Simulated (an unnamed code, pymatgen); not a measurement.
**What cell gives these lines?**

Radiation: Cu Kα1 X-rays, λ = 1.54056 Å. One phase. Its formula is HAuS2. Its calculated density is 4.74 g/cm³.

The pattern is calculated, not measured: kinematic powder X-ray diffraction, neutral independent atoms without anomalous dispersion, Lorentz-polarisation factor of an unpolarised beam without monochromator (pymatgen; isotropic B of 0.47 Å² (Au), 0.76 Å² (S) and 1.41 Å² (H)). Listed are all lines between 1° and 40°.

| 2θ (°) | I |
| --- | --- |
| 9.212 | 7.3 |
| 18.484 | 55.1 |
| 18.813 | 100.0 |
| 24.785 | 9.6 |
| 26.845 | 20.4 |
| 27.881 | 2.5 |
| 30.163 | 27.6 |
| 31.402 | 1.9 |
| 31.603 | 3.3 |
| 32.499 | 19.7 |
| 33.081 | 5.7 |
| 34.411 | 0.4 |
| 35.609 | 35.8 |
| 37.473 | 3.0 |
| 37.903 | 17.3 |
| 38.158 | 12.9 |

Find the lattice, the cell and the symmetry.

A cell with orthorhombic axes accounts for every line: 1/d² = h²/a² + k²/b² + l²/c². Least squares over the listed lines gives 1/a² = 0.079951, 1/b² = 0.010869 and 1/c² = 0.034150 Å⁻².

```
2θ (°)  1/d² obs  hkl  1/d² calc
 9.212   0.01087  010    0.01087
18.484   0.04347  020    0.04347
18.813   0.04502  011    0.04502
24.785   0.07762  021    0.07762
26.845   0.09082  110    0.09082
27.881   0.09782  030    0.09782
30.163   0.11410  101    0.11410
31.402   0.12343  120    0.12343
31.603   0.12497  111    0.12497
32.499   0.13197  031    0.13197
33.081   0.13660  002    0.13660
34.411   0.14747  012    0.14747
35.609   0.15758  121    0.15758
37.473   0.17390  040    0.17390
37.903   0.17777  130    0.17777
38.158   0.18008  022    0.18008
```

Cell: a = 3.5366 Å, b = 9.5921 Å, c = 5.4113 Å; volume 183.6 Å³. The axes may be named in another order, which changes the symbols below.

In the true structure no condition holds for general hkl: the lattice is primitive. Further conditions: h0l: h+l=2n (conditions on zones mark glide planes, those on rows screw axes). Absences alone leave P2_1nm, Pmn2_1 and Pmnm; intensities must choose among them.

Z = ρV/(1.6605 M) = 4.74 × 183.6/(1.6605 × 262.10) = 2.00, so Z = 2.

Structure used (HAuS₂, Pmn2_1 (no. 31)):

| site | atom | x | y | z |
| --- | --- | --- | --- | --- |
| 2a | Au | 0 | 0.7729 | 0.2806 |
| 2a | S | 0 | 0.1249 | 0.0045 |
| 2a | S | 0 | 0.3368 | 0.5547 |
| 2a | H | 1/2 | 0.7505 | 0.8453 |

A made-up structure: cell and coordinates come from a PBE relaxation of a made-up starting structure.

Wall times of the underlying runs (HAuS2), all on 4 threads of Intel Xeon Platinum 8559C (Emerald Rapids), shared host:

| program | run | level | atoms | k-mesh | cutoff | wall time |
| --- | --- | --- | --- | --- | --- | --- |
| pymatgen | X-ray powder pattern | – | – | – | – | 1.3 s |
| unnamed code | cell relaxation | PBE | 8 | 7×3×5 | 420 eV | 30 s |

[Logs are printed without paths, hosts, clocks, repeated set-up lines and the standing remarks that a program may print on its own settings, such as how far it seeks lower states.]

[A formula made up here can match a known compound.]
